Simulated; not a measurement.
# Phonon-limited resistivity of Cu (Fm-3m), part 2 of 3

Question: is the lattice of Cu (Fm-3m) stable, and if so, what are its coupling constant and resistivity?

DFT PBE, scalar-relativistic, plane waves, PAW.

So far. Step 2 (Relaxation): The largest force is now zero by symmetry and the largest stress component 0.0076 GPa, small enough for phonons. The relaxed cell has a = 3.630 Å (conventional setting).

## Step 3: Phonons by linear response: q 2×2×2, k 8×8×8

Couplings are defined for a stable lattice alone, so phonons come first.

The input, input.yaml:

```yaml
crystal:
  lattice:
    - [0.0, 1.8150328204, 1.8150328204]
    - [1.8150328204, 0.0, 1.8150328204]
    - [1.8150328204, 1.8150328204, 0.0]
  atoms:
    - { symbol: Cu, position: [0.0, 0.0, 0.0] }
kpoints:
  mp_grid: { grid: [8, 8, 8] }
hamiltonian:
  xc: pbe
scf:
  occupations: { method: methfessel_paxton, width: 0.2 }
output:
  eigenvalues: true
phonons:
  method: dfpt
  qmesh: [2, 2, 2]
  temperatures: { t_max: 1000, t_step: 50 }
  qpath:
    path:
      - [[0.0, 0.0, 0.0], [0.5, 0.0, 0.5], [0.625, 0.25, 0.625]]
      - [[0.375, 0.375, 0.75], [0.0, 0.0, 0.0], [0.5, 0.5, 0.5], [0.5, 0.25, 0.75], [0.5, 0.0, 0.5]]
    npoints: 10
```

Run with:

```
> dft run input.yaml --threads 4 --pin off --max-ram 10240MiB --backend cpu --events-out ev --progress --plain --runs-dir out
```

Numbers of over 12 decimals in the logs are rounded to 6 here.

What it wrote:

```text
[...]
Crystal: 1 atoms, lattice volume = 11.959 Å³
Basis set: ecut = 420 eV, 259 PW (Γ), exchange–correlation on 36×36×36 points (8 copies of the dense FFT grid, shifted against one another)
Bands: 14, of which v1, the nominal top of the filled ones, is band 10 counted from 1 (9 counted from 0)
Symmetry: 48 space group operations
k-points: 29 of 512
[...]
SCF iter   1: F=—  HF=-6625.142442 eV  |F-HF|=—  |Δ(HF+E_count)|=         —  Δρ=2.01e-3  dr2=2.82e-4  ethr=1.77e-3  ⟨swp⟩=4.9  Hψ=1956  notcnv=0
[...]
SCF iter   6: F=-6625.142538 eV  HF=-6625.142538 eV  |F-HF|=2.73e-12  |Δ(HF+E_count)|=  1.33e-10  S|Δr|=    0.00e0  Δρ=9.67e-8  dr2=3.99e-13  ethr=1.00e-12  ⟨swp⟩=5.8  Hψ=1710  notcnv=0
SCF 1 converged in 6 iterations: F = -6625.142538 eV  dr2 = 3.99e-13
[...]
NSCF: frozen V_eff on 29 k-points
[...]
DFPT response loops at q = (0, 0, 0) (fractional): preconditioner auto → Kerker (q_TF=auto, 2.947 Å⁻¹) (partly filled bands, converged f_vac=0.000); β = 1.00, the filter's whole step (`scf.mixing.beta` (0.50) is not read by the response loops under this deck's `scf.mixing.preconditioner`; to damp them name `kerker` or `kerker_dos`, under which they read `scf.mixing.beta`, and type it under 1.00, their step now; both keys bind the ground state too); Broyden in place of MSR1
[...]
SCF converged after 6 iterations
Stability not checked: this state was not tested for a lower state beside it, because cold or Methfessel-Paxton smearing, or corrected tetrahedra, fill the levels in a way that the test cannot read (fill_not_monotonic; see scf.lower_state_search)
Free energy (F): -6625.142538 eV
[...]
Internal energy: -6625.142940 eV  (E = F + TS)
E sigma→0 (E₀):  -6625.142638 eV
Entropy (-TS):   0.000402 eV (0.402 meV/atom)
Fermi energy:    16.464536 eV
[...]
--- Band table (eV; the first three rows and the last of 29) ---
  k-point 0: bands = [... 6 lower, 13.5493, 13.5493, 14.3674, 14.3674, 39.0070, 41.4122, 41.4122, 41.4122]
  k-point 1: bands = [... 6 lower, 13.6422, 13.6422, 14.3387, 14.3387, 35.1241, 39.5675, 40.2203, 40.2203]
  k-point 2: bands = [... 6 lower, 13.7044, 13.7044, 14.4501, 14.4501, 28.8131, 38.8506, 39.0062, 39.0062]
  k-point 28: bands = [... 6 lower, 13.0397, 14.3247, 15.0759, 22.6366, 22.6366, 24.7458, 25.1376, 44.4769]
--- Phonons (Γ-DFPT): 1 representative perturbation + reference (Σ response iterations 3) ---
  ASR residual: 1.961e-5 → 0.000e0 eV/Å²; symmetrization residual: 1.425e-11 eV/Å²
  ASR residual per site (eV/Å²): 1.96e-5
  Γ frequencies (cm⁻¹): 0.00 0.00 0.00
--- Phonons (arbitrary-q DFPT): 3 irreducible q on the 2×2×2 mesh ---
  q = [0.0000, 0.0000, 0.0000] (star 1, of the zone-centre solve; hermiticity 2.31e-8, symmetrization 7.27e-7): 0.00 0.00 0.00
  q = [0.0000, 0.0000, -0.5000] (star 4, 1 solved perturbation on 150 of 512 k-point pairs; hermiticity 1.01e-13, symmetrization 5.86e-13): 113.86 113.86 245.76
  q = [0.0000, -0.5000, -0.5000] (star 3, 2 solved perturbations in 154 linear systems a pass and spin channel, the states on 95 of 512 k-point pairs; hermiticity 1.33e-13, symmetrization 1.83e-13): 163.33 163.33 237.85
  sum rule: each row above includes the acoustic sum rule's correction from the zone centre's row sums; it moved no ω² by more than (0.29 cm⁻¹)²
  mesh force constants: q→R imaginary residual 0.00e0; ASR residual 1.961e-5 → 0.000e0 eV/Å²; symmetrization residual 7.994e-15 eV/Å²
  interpolated dispersion: 62 rows × 3 modes
  density of states and harmonic sums: on the 30×30×30 q-mesh, interpolated from the force constants of a 2×2×2 supercell (no non-analytic term)
  largest difference from the sums on the solved wave vectors: F 6.23e-2 eV, S 9.46e-5 and C_V 3.23e-5 eV/K
  zero-point energy: 0.029939 eV/cell   skipped modes (ω ≤ 0): 3   left out of the sums: 3.70e-5 of the cell's modes: C_V's classical limit lies that fraction below 3 k_B per atom; for a crystal, a wire or a layer, F and S can be off by more, and a phonons.interpolated_qmesh denser along its periods is the remedy for the sampling
```

Elapsed: 2 s, on 4 threads of Arm Neoverse V2, shared host; peak memory 0.39 GiB; 6.5 s of CPU time.

In the SCF lines HF is the Harris–Foulkes energy and dr2 the Hartree energy of the density residual, in eV; the loop may stop once dr2 is under the threshold and the program's other checks hold. Hψ counts applications of the Hamiltonian.

This step gave:

| Quantity | Value |
| --- | --- |
| zero point energy | 0.02994 eV/cell |
| share of imaginary modes in the plain interpolation between solved wavevectors | 0 |
| highest frequency, solved or plainly interpolated | 245.8 cm⁻¹ |
| Debye temperature (second moment) | 312 K |

Solved on the 2×2×2 mesh alone; all other wavevectors are interpolated. Phonon branches along the path, in cm⁻¹:

```
    point  branch 1  branch 2  branch 3
        Γ         0         0         0
  halfway       117       117       170
        X       163       163       238
  halfway       160       174       233
        U       150       195       220
jump to K       150       195       220
  halfway        87       132       186
        Γ         0         0         0
  halfway        80        80       174
        L       114       114       246
  halfway       134       166       231
        W       165       205       205
  halfway       164       177       229
        X       163       163       238
```

The phonon branches as a text plot (rows in cm⁻¹):

```
    241 |            **                         ******         **
    230 |         ***  **                      *      *       *
    220 |                **                   *        **   **
    210 |        *         ****                          ***
    200 |                 *    *             *           * *
    189 |       *        *  *   *                       *   *
    179 |               *    **                        *     *
    169 |      *      **                    *         *   *******
    159 |         *******      * *                       *    ***
    149 |        *       **                *         *  *
    138 |    ** *          *                        * **
    128 |                   *   * **               * *
    118 |      *             **                  ****
    108 |   *                    *        *    **
     97 |    **                *              *
     87 |                       * ***        *
     77 |  **                            *  *
     67 |                        *         *
     56 |  *                      ***     *
     46 |                            *
     36 | *                         *   **
     26 | *                          *
     15 |                            *  *
      5 |*                            **
         Γ           X  U|K            Γ         L        W     X
```

Lowest modes at the softest wavevector of the mesh. Modes at q = (0.000, 0.000, 0.500):

| mode | frequency (cm⁻¹) |
| --- | --- |
| 1 | 113.9 |
| 2 | 113.9 |
| 3 | 245.8 |

Displacements in mode 2 (113.9 cm⁻¹), the largest set to 1, in the home cell:
```
Cu1 0.00 1.00 1.00
```

Displacements in mode 3 (245.8 cm⁻¹), the largest set to 1, in the home cell:
```
Cu1  1.00  1.00 -1.00
```

Among the solved wavevectors the lowest mode, translations apart, is 114 cm⁻¹, so these are real on this k mesh.

## Step 4: Coupling and resistivity: q 2×2×2, k 8×8×8, scattering 12×12×12

A first run on coarse meshes.

input.yaml, as its differences from that of step 3:

```diff
@@ -24 +24,6 @@
     npoints: 10
+  electrical_resistivity:
+    mesh: [12, 12, 12]
+    temperatures: [20.0, 50.0, 80.0, 100.0, 150.0, 200.0, 273.0, 300.0, 400.0, 500.0, 600.0, 800.0]
+  superconductivity: { mesh: [12, 12, 12], eliashberg_equations: false }
+  electron_occupations: "off"
```

What it wrote:

```text
[...]
Crystal: 1 atoms, lattice volume = 11.959 Å³
Basis set: ecut = 420 eV, 259 PW (Γ), exchange–correlation on 36×36×36 points (8 copies of the dense FFT grid, shifted against one another)
Bands: 14, of which v1, the nominal top of the filled ones, is band 10 counted from 1 (9 counted from 0)
Symmetry: 48 space group operations
k-points: 29 of 512
[...]
SCF iter   1: F=—  HF=-6625.142442 eV  |F-HF|=—  |Δ(HF+E_count)|=         —  Δρ=2.01e-3  dr2=2.82e-4  ethr=1.77e-3  ⟨swp⟩=4.9  Hψ=1956  notcnv=0
[...]
SCF iter   6: F=-6625.142538 eV  HF=-6625.142538 eV  |F-HF|=2.73e-12  |Δ(HF+E_count)|=  1.33e-10  S|Δr|=    0.00e0  Δρ=9.67e-8  dr2=3.99e-13  ethr=1.00e-12  ⟨swp⟩=5.8  Hψ=1710  notcnv=0
SCF 1 converged in 6 iterations: F = -6625.142538 eV  dr2 = 3.99e-13
[...]
SCF iter   1: F=—  HF=-6625.142442 eV  |F-HF|=—  |Δ(HF+E_count)|=         —  Δρ=2.01e-3  dr2=2.82e-4  ethr=1.77e-3  ⟨swp⟩=4.9  Hψ=1956  notcnv=0
[...]
SCF iter   6: F=-6625.142538 eV  HF=-6625.142538 eV  |F-HF|=1.82e-12  |Δ(HF+E_count)|=  1.33e-10  S|Δr|=    0.00e0  Δρ=9.69e-8  dr2=4.01e-13  ethr=1.00e-12  ⟨swp⟩=3.1  Hψ=1043  notcnv=0
SCF 2 converged in 6 iterations: F = -6625.142538 eV  dr2 = 4.01e-13
[...]
SCF converged after 6 iterations
[...]
Free energy (F): -6625.142538 eV
[...]
Internal energy: -6625.142940 eV  (E = F + TS)
E sigma→0 (E₀):  -6625.142638 eV
Entropy (-TS):   0.000402 eV (0.402 meV/atom)
Fermi energy:    16.464536 eV
[...]
--- Band table (eV; the first three rows and the last of 29) ---
  k-point 0: bands = [... 6 lower, 13.5493, 13.5493, 14.3674, 14.3674, 39.0070, 41.4122, 41.4122, 41.4122]
  k-point 1: bands = [... 6 lower, 13.6422, 13.6422, 14.3387, 14.3387, 35.1241, 39.5675, 40.2203, 40.2203]
  k-point 2: bands = [... 6 lower, 13.7044, 13.7044, 14.4501, 14.4501, 28.8131, 38.8506, 39.0062, 39.0062]
  k-point 28: bands = [... 6 lower, 13.0397, 14.3247, 15.0759, 22.6366, 22.6366, 24.7458, 25.1376, 44.4769]
[...]
ASR residual: 2.299e-5 → 0.000e0 eV/Å²; symmetrization residual: 1.425e-11 eV/Å²
  ASR residual per site (eV/Å²): 2.30e-5
  Γ frequencies (cm⁻¹): 0.00 0.00 0.00
--- Phonons (arbitrary-q DFPT): 3 irreducible q on the 2×2×2 mesh ---
[...]
interpolated dispersion: 62 rows × 3 modes
[...]
--- Electrical resistivity: potentials and phonons of a 2×2×2 supercell ---
  scattering by harmonic phonons alone, with no dipole-dipole term; scattering by other electrons, impurities, surfaces and spin disorder is left out, and so is spin–orbit coupling
  the resistivity is that of a variational response, whose dependence on the energy is improved iteratively
  at the Fermi level of each mesh (of a tensor a third of its trace):
           mesh   spin    states/(eV spin)  plasma energy (eV)         λ      λ_tr    ħω_log (meV)
       12×12×12                     0.1547              8.8369    0.1216    0.1369          17.870
          6×6×6                     0.1665              9.2719    0.1256    0.1579          18.097
          3×3×3                     0.1131              7.7927    0.1289    0.1943          17.601
  resistivity on the deck's mesh, µΩ·cm:
     T (K)       trace/3  mesh converged            xx            yy            zz    lowest order   relaxation time
     20.00     8.0910e-4              no     8.0910e-4     8.0910e-4     8.0910e-4       2.6366e-3         1.1827e-3
     50.00     6.2977e-2             yes     6.2977e-2     6.2977e-2     6.2977e-2       1.0965e-1         6.2040e-2
     80.00     2.5858e-1             yes     2.5858e-1     2.5858e-1     2.5858e-1       3.3054e-1         2.3556e-1
    100.00     4.1575e-1             yes     4.1575e-1     4.1575e-1     4.1575e-1       4.9274e-1         3.7840e-1
    150.00     8.0415e-1             yes     8.0415e-1     8.0415e-1     8.0415e-1       8.9452e-1         7.4200e-1
    200.00      1.1709e0             yes      1.1709e0      1.1709e0      1.1709e0        1.2814e0          1.0888e0
    273.00      1.6824e0             yes      1.6824e0      1.6824e0      1.6824e0        1.8282e0          1.5722e0
    300.00      1.8676e0             yes      1.8676e0      1.8676e0      1.8676e0        2.0271e0          1.7469e0
    400.00      2.5432e0             yes      2.5432e0      2.5432e0      2.5432e0        2.7556e0          2.3837e0
    500.00      3.2104e0             yes      3.2104e0      3.2104e0      3.2104e0        3.4774e0          3.0121e0
    600.00      3.8741e0             yes      3.8741e0      3.8741e0      3.8741e0        4.1968e0          3.6368e0
    800.00      5.1982e0             yes      5.1982e0      5.1982e0      5.1982e0        5.6368e0          4.8829e0
  mean free path at 20 K (of a tensor a third of its trace): 122579 nm by what each carries, 84465 by the Fermi surface alone
  Hall coefficient in a weak field at 20 K (a third of the trace): -4.840e-11 m³/C (as a tensor it moves by 49.5 % between the two finest meshes); by each state's relaxation time: -5.602e-11 m³/C; by a constant relaxation time: -4.809e-11 m³/C
[...]
the resistivity times a path that all electrons share, by the Fermi surface of the deck's mesh alone (a third of the trace): 6.834e-16 Ω·m²
  not converged in the mesh (λ; λ_tr; the resistivity at 20 K by 21.77 %): between neighbouring meshes, the two finest first, λ moves by 3.27 % and 2.61 %, λ_tr by 15.39 % and 23.00 % and the resistivity by up to 21.77 % and 70.00 %; an estimate, no bound, puts it up to 7.3e-7 % above the Boltzmann equation's exact value after up to 7 iterations (at most 30 are made, fewer where the estimate is under 1.0e-6 % of each spin channel's own resistivity)
  vibrations of 8 cells: unjudged by the run; compare a larger repeat
  the changes of the potential over all sites missed a rigid shift's by 0.00 % (the site terms' by 0.03 %)
  between the force constants' wavevectors the phonons are obtained by Fourier interpolation alone: phonons.electron_occupations is off
--- Superconductivity: potentials and phonons of a 2×2×2 supercell ---
  pairing by harmonic phonons, in the closed forms alone; spin fluctuations are left out, and so is spin–orbit coupling
           mesh         λ    ħω_log (meV)  μ* declared at (meV)
       12×12×12    0.1216          17.870               19.782
          6×6×6    0.1256          18.097               19.843
          3×3×3    0.1289          17.601               19.215
  λ by the species' shares of the modes' patterns: Cu 0.1216
  transition temperature on the deck's mesh (K), isotropic and anisotropic, restricted to the Fermi surface (FSR) and over the full bandwidth (FBW), and the last with the density of states resolved in a narrower window:
        μ*   McMillan   Allen–Dynes      iso. FSR      iso. FBW    aniso. FSR    aniso. FBW  narrow window
      0.08      0.000         0.000             -             -             -             -              -
      0.10      0.000         0.000             -             -             -             -              -
      0.12          -             -             -             -             -             -              -
      0.13          -             -             -             -             -             -              -
      0.14          -             -             -             -             -             -              -
      0.16          -             -             -             -             -             -              -
      0.20          -             -             -             -             -             -              -
  not judged without the Eliashberg equations: between neighbouring meshes, the two finest first, λ moves by 3.27 % and 2.61 %
  vibrations of 8 cells: unjudged by the run; compare a larger repeat
[...]
```

The job ended after 7.4 s (4 threads; peak memory 0.39 GiB).

Numbers from this step:

```yaml
resistivity_at_300_k: 1.868 μΩ cm
coupling_constant_lambda: 0.1216
density_of_states_at_the_fermi_level: 0.1547 states/eV a spin and cell
log_mean_phonon_energy_omega_log: 17.87 meV
transport_coupling_constant_lambda_tr: 0.1369, 0.1369, 0.1369 (xx, yy, zz)
drude_plasma_energy: 8.837, 8.837, 8.837 eV (xx, yy, zz)
resistivity_times_mean_free_path: 6.834, 6.834, 6.834 × 10⁻¹⁶ Ω m² (xx, yy, zz)
second_moment_phonon_energy_omega: 19.78 meV
coupling_lambda_by_branch: 0.0464, 0.0463, 0.0288 (branches by rank of frequency)
```

Phonon-limited, linearised Boltzmann equation on a 12x12x12 mesh. Resistivity, along x against temperature:

| temperature (K) | resistivity, along x (μΩ cm) |
| --- | --- |
| 20 | 8.1e-4 |
| 50 | 0.0630 |
| 80 | 0.259 |
| 100 | 0.416 |
| 150 | 0.804 |
| 200 | 1.17 |
| 273 | 1.68 |
| 300 | 1.87 |
| 400 | 2.54 |
| 500 | 3.21 |
| 600 | 3.87 |
| 800 | 5.20 |

By its own test the run is not converged in the mesh. λ = 0.122 and 1.87 μΩ cm at 300 K.

## Step 5: Coupling and resistivity: q 3×3×3, k 12×12×12, scattering 16×16×16

The next rung changes the q mesh, which sets the reach of the force constants and couplings; the k mesh of the density and its response; the scattering mesh, which samples the Fermi surface; the phonon self-energy between the q points, now taken in.

input.yaml, the sections that differ from step 4:

```yaml
kpoints:
  mp_grid: { grid: [12, 12, 12] }
phonons:
  method: dfpt
  qmesh: [3, 3, 3]
  temperatures: { t_max: 1000, t_step: 50 }
  qpath:
    path:
      - [[0.0, 0.0, 0.0], [0.5, 0.0, 0.5], [0.625, 0.25, 0.625]]
      - [[0.375, 0.375, 0.75], [0.0, 0.0, 0.0], [0.5, 0.5, 0.5], [0.5, 0.25, 0.75], [0.5, 0.0, 0.5]]
    npoints: 10
  electrical_resistivity:
    mesh: [16, 16, 16]
    temperatures: [20.0, 50.0, 80.0, 100.0, 150.0, 200.0, 273.0, 300.0, 400.0, 500.0, 600.0, 800.0]
  superconductivity: { mesh: [16, 16, 16] }
# crystal, hamiltonian, scf, output: as in step 4
```

What it wrote:

```text
[...]
Crystal: 1 atoms, lattice volume = 11.959 Å³
Basis set: ecut = 420 eV, 259 PW (Γ), exchange–correlation on 36×36×36 points (8 copies of the dense FFT grid, shifted against one another)
Bands: 14, of which v1, the nominal top of the filled ones, is band 10 counted from 1 (9 counted from 0)
Symmetry: 48 space group operations
k-points: 72 of 1728
[...]
not converged in the mesh (λ): between neighbouring meshes, the two finest first, λ moves by 3.98 % and 15.93 % and the anisotropic transition temperature over the full bandwidth at μ* = 0.13 by nothing (neither mesh has one) and nothing (neither mesh has one); converged means that the two finest part by at most 2.00 % and 5.00 %
  vibrations of 27 cells: unjudged by the run; compare a larger repeat
[...]
[key lines of the parts left out:]
SCF converged after 6 iterations
Free energy (F): -6625.170106 eV
Fermi energy:    16.406890 eV
```

Wall time 48 s (4 threads); peak memory 2.2 GiB.

Numbers from this step:

```
zero point energy                                 : 0.03001 eV/cell
highest frequency, solved or plainly interpolated : 244.1 cm⁻¹
resistivity at 300 K                              : 1.828 μΩ cm
coupling constant λ                               : 0.1233
density of states at the Fermi level              : 0.1549 states/eV a spin and cell
log mean phonon energy ħω_log                     : 18.06 meV
transport coupling constant λ_tr                  : 0.132, 0.132, 0.132 (xx, yy, zz)
Drude plasma energy                               : 8.842, 8.842, 8.842 eV (xx, yy, zz)
resistivity times mean free path                  : 6.802, 6.802, 6.802 × 10⁻¹⁶ Ω m² (xx, yy, zz)
second-moment phonon energy ħω₂                   : 19.91 meV
coupling λ by branch                              : 0.0454, 0.0464, 0.0315 (branches by rank of frequency)
```

By its own test the run is not converged in the mesh. λ = 0.123 and 1.83 μΩ cm at 300 K, against 0.122 and 1.87 in the run with q 2×2×2, k 8×8×8, scattering 12×12×12 (+1.4 % and -2.1 %).

(Continued in part 3 of 3.)

[Logs are printed without paths, hosts, clocks, repeated set-up lines and the standing remarks that a program may print on its own settings, such as how far it seeks lower states.]

[Hosts, paths, dates, database ids (printed as entryN), source tags and the programs' standing remarks are cut or masked in the printed files.]
